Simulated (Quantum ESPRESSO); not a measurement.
# Carriers in PbF2 (invented, CdI2 type), part 2 of 5

How do electrons and holes move in PbF2 (invented, CdI2 type)? Find the band edges, their curvature and the transport coefficients against doping.

Quantum ESPRESSO 7.5; DFT PBE, scalar-relativistic, plane waves, SSSP efficiency pseudopotentials.

So far, gap on the ground-state mesh (eV): step 2 (a first look on a coarse mesh) 3.27.

## 3. Relaxing the structure

Band edges move by tens of meV for each per cent of volume, so cell and ions are relaxed before anything is read from the bands.

The input, relax.in:

```
&CONTROL
  calculation   = 'vc-relax'
  prefix        = 'x'
  outdir        = './tmp'
  pseudo_dir    = './pseudo'
  tprnfor       = .true.
  tstress       = .true.
  forc_conv_thr = 2.0d-05
  etot_conv_thr = 1.0d-07
  nstep         = 40
/
&SYSTEM
  ibrav       = 0
  nat         = 3
  ntyp        = 2
  ecutwfc     = 60.0
  ecutrho     = 480.0
  occupations = 'fixed'
  nbnd        = 16
/
&ELECTRONS
  conv_thr         = 1.0d-11
  mixing_beta      = 0.7
  electron_maxstep = 100
/
&IONS
/
&CELL
  press_conv_thr = 0.1
/
ATOMIC_SPECIES
 Pb    207.2000  Pb.upf
 F      18.9984  F.upf
CELL_PARAMETERS angstrom
     3.563820650    0.000000000    0.000000000
    -1.781910325    3.086359217    0.000000000
     0.000000000    0.000000000    5.809850000
ATOMIC_POSITIONS crystal
 Pb     0.000000000   0.000000000   0.000000000
 F      0.333333333   0.666666667   0.250424000
 F      0.666666667   0.333333333   0.749576000
K_POINTS automatic
 6 6 4 0 0 0
```

Run with:

```sh
$ OMP_NUM_THREADS=1 mpirun -n 4 pw.x -nk 4 -in relax.in > relax.out
```

Log:

```text
[banner, memory and clock lines left out]
Program PWSCF v.7.5

     file Pb.upf: wavefunction(s)  6S renormalized
     Message from routine setup:
     using ibrav=0 with symmetry is DISCOURAGED, use correct ibrav instead

     G-vector sticks info

     bravais-lattice index     =            0
     lattice parameter (alat)  =       6.7346  a.u.
     unit-cell volume          =     431.2448 (a.u.)^3
     number of atoms/cell      =            3
     number of atomic types    =            2
     number of electrons       =        28.00
     number of Kohn-Sham states=           16
     kinetic-energy cutoff     =      60.0000  Ry
     charge density cutoff     =     480.0000  Ry
     scf convergence threshold =      1.0E-11
     mixing beta               =       0.7000
     number of iterations used =            8  plain     mixing
     energy convergence thresh.=      1.0E-07
     force convergence thresh. =      2.0E-05
     press convergence thresh. =      1.0E-01
     Exchange-correlation=  SLA  PW   PBX  PBC
                           (   1   4   3   4   0   0   0)
     nstep                     =           40

     celldm(1)=   6.734645  celldm(2)=   0.000000  celldm(3)=   0.000000
     celldm(4)=   0.000000  celldm(5)=   0.000000  celldm(6)=   0.000000

     crystal axes: (cart. coord. in units of alat)
               a(1) = (   1.000000   0.000000   0.000000 )
               a(2) = (  -0.500000   0.866025   0.000000 )
               a(3) = (   0.000000   0.000000   1.630231 )

     reciprocal axes: (cart. coord. in units 2 pi/alat)
               b(1) = (  1.000000  0.577350 -0.000000 )
               b(2) = (  0.000000  1.154701  0.000000 )
               b(3) = (  0.000000 -0.000000  0.613410 )

     PseudoPot. # 1 for Pb read from file:
     ./pseudo/Pb.upf
     Pseudo is Projector augmented-wave + core cor, Zval = 14.0
     Shape of augmentation charge: PSQ
     Using radial grid of 1281 points,  6 beta functions with:
                l(1) =   0
                l(2) =   0
                l(3) =   1
                l(4) =   1
                l(5) =   2
                l(6) =   2
     Q(r) pseudized with 0 coefficients

     PseudoPot. # 2 for F  read from file:
     ./pseudo/F.upf
     Pseudo is Ultrasoft, Zval =  7.0
     Using radial grid of  799 points,  4 beta functions with:
                l(1) =   0
                l(2) =   0
                l(3) =   1
                l(4) =   1
     Q(r) pseudized with  8 coefficients,  rinner =    0.950   0.950   0.950

     atomic species   valence    mass     pseudopotential
     Pb               14.00   207.20000     Pb( 1.00)
     F                 7.00    18.99840     F ( 1.00)

     12 Sym. Ops., with inversion, found

   Cartesian axes

     site n.     atom                  positions (alat units)
         1        Pb     tau(   1) = (   0.0000000   0.0000000   0.0000000  )
         2        F      tau(   2) = (  -0.0000000   0.5773503   0.4082489  )
         3        F      tau(   3) = (   0.5000000   0.2886751   1.2219818  )

     number of k points=    24
                       cart. coord. in units 2pi/alat
        k(    1) = (   0.0000000   0.0000000   0.0000000), wk =   0.0138889
        k(    2) = (   0.0000000   0.0000000   0.1533525), wk =   0.0277778
        k(    3) = (   0.0000000   0.0000000  -0.3067050), wk =   0.0138889
        k(    4) = (   0.0000000   0.1924501   0.0000000), wk =   0.0833333
        k(    5) = (   0.0000000   0.1924501   0.1533525), wk =   0.0833333
        k(    6) = (   0.0000000   0.1924501  -0.3067050), wk =   0.0833333
        k(    7) = (   0.0000000   0.3849002   0.0000000), wk =   0.0833333
        k(    8) = (   0.0000000   0.3849002   0.1533525), wk =   0.0833333
        k(    9) = (   0.0000000   0.3849002  -0.3067050), wk =   0.0833333
        k(   10) = (   0.0000000  -0.5773503   0.0000000), wk =   0.0416667
        k(   11) = (   0.0000000  -0.5773503   0.1533525), wk =   0.0833333
        k(   12) = (   0.0000000  -0.5773503  -0.3067050), wk =   0.0416667
        k(   13) = (   0.1666667   0.2886751   0.0000000), wk =   0.0833333
        k(   14) = (   0.1666667   0.2886751   0.1533525), wk =   0.1666667
        k(   15) = (   0.1666667   0.2886751  -0.3067050), wk =   0.0833333
        k(   16) = (   0.1666667   0.4811252   0.0000000), wk =   0.1666667
[...]
Dense  grid:    76571 G-vectors     FFT dimensions: (  48,  48,  80)

     Smooth grid:    27163 G-vectors     FFT dimensions: (  36,  36,  60)

     Initial potential from superposition of free atoms

     starting charge      27.9976, renormalised to      28.0000
     Starting wfcs are   17 randomized atomic wfcs
     Checking if some PAW data can be deallocated...

     per-process dynamical memory:    56.0 Mb

     Self-consistent Calculation

     iteration #  1     ecut=    60.00 Ry     beta= 0.70
     Davidson diagonalization with overlap
     ethr =  1.00E-02,  avg # of iterations =  2.0

     total energy              =    -967.58124502 Ry
     estimated scf accuracy    <       0.63120293 Ry

     iteration #  2     ecut=    60.00 Ry     beta= 0.70
     Davidson diagonalization with overlap
     ethr =  2.25E-03,  avg # of iterations =  4.0

     total energy              =    -967.56628934 Ry
     estimated scf accuracy    <       1.75591194 Ry

     iteration #  3     ecut=    60.00 Ry     beta= 0.70
     Davidson diagonalization with overlap
     ethr =  2.25E-03,  avg # of iterations =  2.9

     total energy              =    -967.91660955 Ry
     estimated scf accuracy    <       0.01350759 Ry

     iteration #  4     ecut=    60.00 Ry     beta= 0.70
     Davidson diagonalization with overlap
     ethr =  4.82E-05,  avg # of iterations =  5.4

     total energy              =    -967.92403479 Ry
     estimated scf accuracy    <       0.00387519 Ry

     iteration #  5     ecut=    60.00 Ry     beta= 0.70
     Davidson diagonalization with overlap
     ethr =  1.38E-05,  avg # of iterations =  3.6

     total energy              =    -967.92466247 Ry
     estimated scf accuracy    <       0.00014876 Ry

     iteration #  6     ecut=    60.00 Ry     beta= 0.70
     Davidson diagonalization with overlap
     ethr =  5.31E-07,  avg # of iterations =  5.8

     total energy              =    -967.92484130 Ry
     estimated scf accuracy    <       0.00002770 Ry

     iteration #  7     ecut=    60.00 Ry     beta= 0.70
     Davidson diagonalization with overlap
     ethr =  9.89E-08,  avg # of iterations =  4.3

     total energy              =    -967.92484481 Ry
     estimated scf accuracy    <       0.00000622 Ry

[...]
Using radial grid of 1281 points,  6 beta functions with:
                l(1) =   0
                l(2) =   0
                l(3) =   1
                l(4) =   1
                l(5) =   2
                l(6) =   2
     Q(r) pseudized with 0 coefficients

     PseudoPot. # 2 for F  read from file:
     ./pseudo/F.upf
     Pseudo is Ultrasoft, Zval =  7.0
     Using radial grid of  799 points,  4 beta functions with:
                l(1) =   0
                l(2) =   0
                l(3) =   1
                l(4) =   1
     Q(r) pseudized with  8 coefficients,  rinner =    0.950   0.950   0.950

     atomic species   valence    mass     pseudopotential
     Pb               14.00   207.20000     Pb( 1.00)
     F                 7.00    18.99840     F ( 1.00)

     12 Sym. Ops., with inversion, found

   Cartesian axes

     site n.     atom                  positions (alat units)
         1        Pb     tau(   1) = (  -0.0000000   0.0000000   0.0000000  )
         2        F      tau(   2) = (  -0.0000000   0.6452277   0.2816114  )
         3        F      tau(   3) = (   0.5587836   0.3226139   1.1438443  )

     number of k points=    24
                       cart. coord. in units 2pi/alat
[...]
k(   17) = (   0.1491335   0.4305112   0.1753825), wk =   0.1666667
        k(   18) = (   0.1491335   0.4305112  -0.3507650), wk =   0.1666667
        k(   19) = (   0.2982669   0.5166135   0.0000000), wk =   0.0277778
        k(   20) = (   0.2982669   0.5166135   0.1753825), wk =   0.0555556
        k(   21) = (   0.2982669   0.5166135  -0.3507650), wk =   0.0277778
        k(   22) = (   0.0000000   0.1722045  -0.1753825), wk =   0.0833333
        k(   23) = (   0.0000000   0.3444090  -0.1753825), wk =   0.0833333
        k(   24) = (  -0.1491335   0.4305112  -0.1753825), wk =   0.1666667

     Dense  grid:    83677 G-vectors     FFT dimensions: (  54,  54,  72)

     Smooth grid:    29477 G-vectors     FFT dimensions: (  40,  40,  48)

     Initial potential from superposition of free atoms

     starting charge      27.9976, renormalised to      28.0000
     Starting wfcs are   17 randomized atomic wfcs
     Checking if some PAW data can be deallocated...

     per-process dynamical memory:    69.0 Mb

     Self-consistent Calculation

[...]
total energy              =    -967.96755794 Ry
[...]
iteration # 22     ecut=    60.00 Ry     beta= 0.70
     Davidson diagonalization with overlap
     ethr =  7.02E-13,  avg # of iterations =  1.0

     total energy              =    -967.96755794 Ry
     estimated scf accuracy    <          3.1E-10 Ry

     iteration # 23     ecut=    60.00 Ry     beta= 0.70
     Davidson diagonalization with overlap
     ethr =  7.02E-13,  avg # of iterations =  1.0

     total energy              =    -967.96755794 Ry
     estimated scf accuracy    <          2.5E-10 Ry

     iteration # 24     ecut=    60.00 Ry     beta= 0.70
     Davidson diagonalization with overlap
     ethr =  7.02E-13,  avg # of iterations =  1.0

     total energy              =    -967.96755794 Ry
     estimated scf accuracy    <          1.8E-10 Ry

     iteration # 25     ecut=    60.00 Ry     beta= 0.70
     Davidson diagonalization with overlap
     ethr =  6.33E-13,  avg # of iterations =  1.0

     total energy              =    -967.96755794 Ry
     estimated scf accuracy    <          1.4E-10 Ry

     iteration # 26     ecut=    60.00 Ry     beta= 0.70
     Davidson diagonalization with overlap
     ethr =  4.99E-13,  avg # of iterations =  1.0

     total energy              =    -967.96755794 Ry
     estimated scf accuracy    <          6.3E-11 Ry

     iteration # 27     ecut=    60.00 Ry     beta= 0.70
     Davidson diagonalization with overlap
     ethr =  2.24E-13,  avg # of iterations =  1.0

     total energy              =    -967.96755794 Ry
     estimated scf accuracy    <          2.9E-11 Ry

     iteration # 28     ecut=    60.00 Ry     beta= 0.70
     Davidson diagonalization with overlap
     ethr =  1.05E-13,  avg # of iterations =  3.0

     total energy              =    -967.96755794 Ry
     estimated scf accuracy    <          8.1E-13 Ry

     iteration # 29     ecut=    60.00 Ry     beta= 0.70
     Davidson diagonalization with overlap
     ethr =  1.00E-13,  avg # of iterations =  1.0

     End of self-consistent calculation

[...]
k =-0.0000-0.0000-0.3508 (  3744 PWs)   bands (ev):

[...]
k = 0.0000 0.1722-0.3508 (  3722 PWs)   bands (ev):

[...]
k = 0.0000 0.3444 0.0000 (  3702 PWs)   bands (ev):

[...]
k = 0.0000 0.3444 0.1754 (  3695 PWs)   bands (ev):

[...]
k = 0.0000 0.3444-0.3508 (  3692 PWs)   bands (ev):

[...]
k =-0.0000-0.5166-0.0000 (  3678 PWs)   bands (ev):

[...]
k =-0.0000-0.5166 0.1754 (  3690 PWs)   bands (ev):

[...]
k =-0.0000-0.5166-0.3508 (  3680 PWs)   bands (ev):

[...]
k = 0.1491 0.2583 0.0000 (  3693 PWs)   bands (ev):

[...]
k = 0.1491 0.2583 0.1754 (  3706 PWs)   bands (ev):

[...]
k = 0.1491 0.2583-0.3508 (  3700 PWs)   bands (ev):

[...]
k = 0.1491 0.4305 0.0000 (  3692 PWs)   bands (ev):

[...]
k = 0.1491 0.4305 0.1754 (  3701 PWs)   bands (ev):

[...]
k = 0.1491 0.4305-0.3508 (  3700 PWs)   bands (ev):

[...]
k = 0.2983 0.5166 0.0000 (  3687 PWs)   bands (ev):

[...]
k = 0.2983 0.5166 0.1754 (  3654 PWs)   bands (ev):

[...]
k = 0.2983 0.5166-0.3508 (  3702 PWs)   bands (ev):

   -18.4401 -18.4401 -12.6477 -12.6138 -12.6138 -12.4371 -12.4371  -4.1460
    -0.9485  -0.9485  -0.3212   0.6035   0.6035   2.2260   7.1902   8.4723

          k = 0.0000 0.1722-0.1754 (  3686 PWs)   bands (ev):

   -18.5889 -18.3266 -12.6659 -12.6229 -12.6060 -12.5639 -12.5500  -3.6320
    -0.4421  -0.3554   0.1849   0.2493   0.4903   1.1927   6.0591   8.7382

          k = 0.0000 0.3444-0.1754 (  3695 PWs)   bands (ev):

   -18.5081 -18.3888 -12.6634 -12.6291 -12.6098 -12.5173 -12.4403  -3.9729
    -0.8744  -0.6779   0.2365   0.3481   0.5365   1.8015   6.4904   7.9596

          k =-0.1491 0.4305-0.1754 (  3701 PWs)   bands (ev):

   -18.4641 -18.4222 -12.6582 -12.6205 -12.6122 -12.4857 -12.4101  -4.1200
    -0.9767  -0.7839  -0.0058   0.4413   0.5648   2.0739   6.9862   7.9270

     highest occupied, lowest unoccupied level (ev):     2.2260    5.2697

!    total energy              =    -967.96755794 Ry
     estimated scf accuracy    <          4.4E-14 Ry

     The total energy is the sum of the following terms:
     one-electron contribution =    -128.69287332 Ry
     hartree contribution      =      82.48307186 Ry
     xc contribution           =     -63.04187396 Ry
     ewald contribution        =    -130.27742826 Ry
     one-center paw contrib.   =    -728.43845426 Ry

     convergence has been achieved in  29 iterations

     Forces acting on atoms (cartesian axes, Ry/au):

     atom    1 type  1   force =     0.00000000    0.00000000    0.00000000
     atom    2 type  2   force =     0.00000000   -0.00000000   -0.00003801
     atom    3 type  2   force =     0.00000000   -0.00000000    0.00003801

     Total force =     0.000054     Total SCF correction =     0.000000

     Computing stress (Cartesian axis) and pressure

          total   stress  (Ry/bohr**3)                   (kbar)     P=       -0.01
   0.00000052   0.00000000   0.00000000            0.08        0.00        0.00
   0.00000000   0.00000052   0.00000000            0.00        0.08        0.00
   0.00000000   0.00000000  -0.00000131            0.00        0.00       -0.19

     XML data file, charge density, pseudopotentials, collected wavefunctions
```

The job ended after 6.5 min (4 MPI ranks of Arm Neoverse V1, shared host; peak memory 0.18 GiB).

The steps of the relaxation (22 of 25):

```csv
step,energy less that of the first step (eV),largest force (eV/Å),volume (Å³)
1,0.0000,0.8786,63.90
2,-0.0849,0.7727,64.19
3,-0.1710,0.6727,64.59
4,-0.2849,0.5497,65.28
6,-0.5375,0.2497,67.63
7,-0.5710,0.1377,68.24
8,-0.5733,0.0995,68.02
9,-0.5755,0.0357,67.48
10,-0.5758,0.0080,67.19
11,-0.5759,0.0072,67.17
12,-0.5759,0.0078,67.18
14,-0.5759,0.0090,67.27
15,-0.5759,0.0094,67.38
16,-0.5760,0.0096,67.55
17,-0.5761,0.0093,67.83
18,-0.5762,0.0080,68.28
19,-0.5764,0.0052,68.99
20,-0.5765,0.0017,69.77
22,-0.5765,0.0006,69.91
23,-0.5765,0.0002,69.82
24,-0.5765,0.0000,69.79
25,-0.5811,0.0010,69.79
```

```csv
cell as run,before,after,change
a (Å),3.564,3.983,+11.8 %
b (Å),3.564,3.983,+11.8 %
c (Å),5.810,5.080,-12.6 %
volume (Å³/atom),21.30,23.26,+9.2 %
```

The atoms that moved most (Å, as changes of fractional coordinates times the final cell):

```csv
atom,dx,dy,dz,length
F3,0.000,0.000,0.269,0.269
F2,0.000,0.000,-0.269,0.269
```

Final coordinates:

```
Pb F
1.0
     3.98281    0.00000    0.00000
    -1.99140    3.44921    0.00000
     0.00000    0.00000    5.08007
Pb F
1 2
Direct
  0.00000 0.00000 0.00000
  0.33333 0.66667 0.19756
  0.66667 0.33333 0.80244
```

This step gave:

- free energy: -13169.8695 eV
- energy per atom: -4389.9565 eV
- volume per atom: 23.26 Å³
- pressure: -1.00e-3 GPa
- gap on the ground-state mesh: 3.044 eV

The relaxation ends with a largest force of 9.8e-4 eV/Å.

(Part 2 of 5 ends here.)

[Launcher and loader lines and one remark on files are left out of these logs.]

[Logs are printed without paths, hosts, clocks, repeated set-up lines and the standing remarks that a program may print on its own settings, such as how far it seeks lower states.]

[Hosts, paths, dates, database ids (printed as entryN), source tags and the programs' standing remarks are cut or masked in the printed files.]
